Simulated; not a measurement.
In doubt: masses and optical values from hybrid runs of this build are listed as unsure (in some of the runs), which bears on the screening that GW takes from such a start.

Consider WS2 (layered bulk) (P6_3/mmc).

The structure is hexagonal, space group P6_3/mmc (No. 194). Conventional cell: a = 3.115 Å, b = 3.115 Å, c = 11.777 Å, α = 90.00°, β = 90.00°, γ = 120.00°. Nearest to W lie 6 S at 2.39 Å. S has 3 W at 2.39 Å nearest. Farther neighbours and most contacts between anions are not listed.

```yaml
crystal:
  lattice:
    - [3.11499, 0.00000, 0.00000]
    - [-1.55749, 2.69766, 0.00000]
    - [0.00000, 0.00000, 11.77677]
  atoms:
    - { symbol: W, position: [0.33333, 0.66667, 0.25000] }
    - { symbol: S, position: [0.66667, 0.33333, 0.38351] }
    - { symbol: S, position: [0.66667, 0.33333, 0.11649] }
    - { symbol: W, position: [0.66667, 0.33333, 0.75000] }
    - { symbol: S, position: [0.33333, 0.66667, 0.88351] }
    - { symbol: S, position: [0.33333, 0.66667, 0.61649] }
```

The structure was relaxed with PBEsol-D3(BJ). The runs that relaxed it are not among those shown. Spin-orbit coupling is left out unless a run names it.

Gaps computed with an electronic-structure code without a self-energy: HSE06 1.20 eV.

Question: What gap should G0W0 on HSE06 give (9×9×2 mesh, 191 empty bands, screening to 90 eV, PAW set soft_1 files)?

About 1.34 eV: on its mesh the run moves the gap from 1.33 eV by +0.01 eV. Bands and cutoff are finite, so the gap is not at the basis limit. The miss can reach some tenths of an eV and take either sign; the mesh is an error of its own. The many-body steps are scalar-relativistic: spin-orbit coupling is not in them.

Wall times of the underlying runs (HSE06, WS2, 6 atoms, cutoff 420 eV), all on 1 × NVIDIA H100 80GB HBM3 (shared by up to 6 runs) with 3 threads of AMD EPYC 7R13 (Zen 3), shared host:

| run | k-mesh | empty bands | screening cutoff | frequencies | wall time |
| --- | --- | --- | --- | --- | --- |
| SCF and bands | 6×6×2 | – | – | – | 16 s |
| G0W0 | 9×9×2 | 191 | 90 eV | contour deformation | 95 s |

[Paths, hosts, dates, memory and timing lines, banners, echoed tables and standing remarks are left out of the program output.]

[Logs are printed without paths, hosts, clocks, repeated set-up lines and the standing remarks that a program may print on its own settings, such as how far it seeks lower states.]

[Runs of the session that timed out or met a known fault of the program may be left out.]

[Cells called generated may have been cut or substituted from an entry of the Crystallography Open Database or the Materials Project.]

[Hosts, paths, dates, database ids (printed as entryN), source tags and the programs' standing remarks are cut or masked in the printed files.]
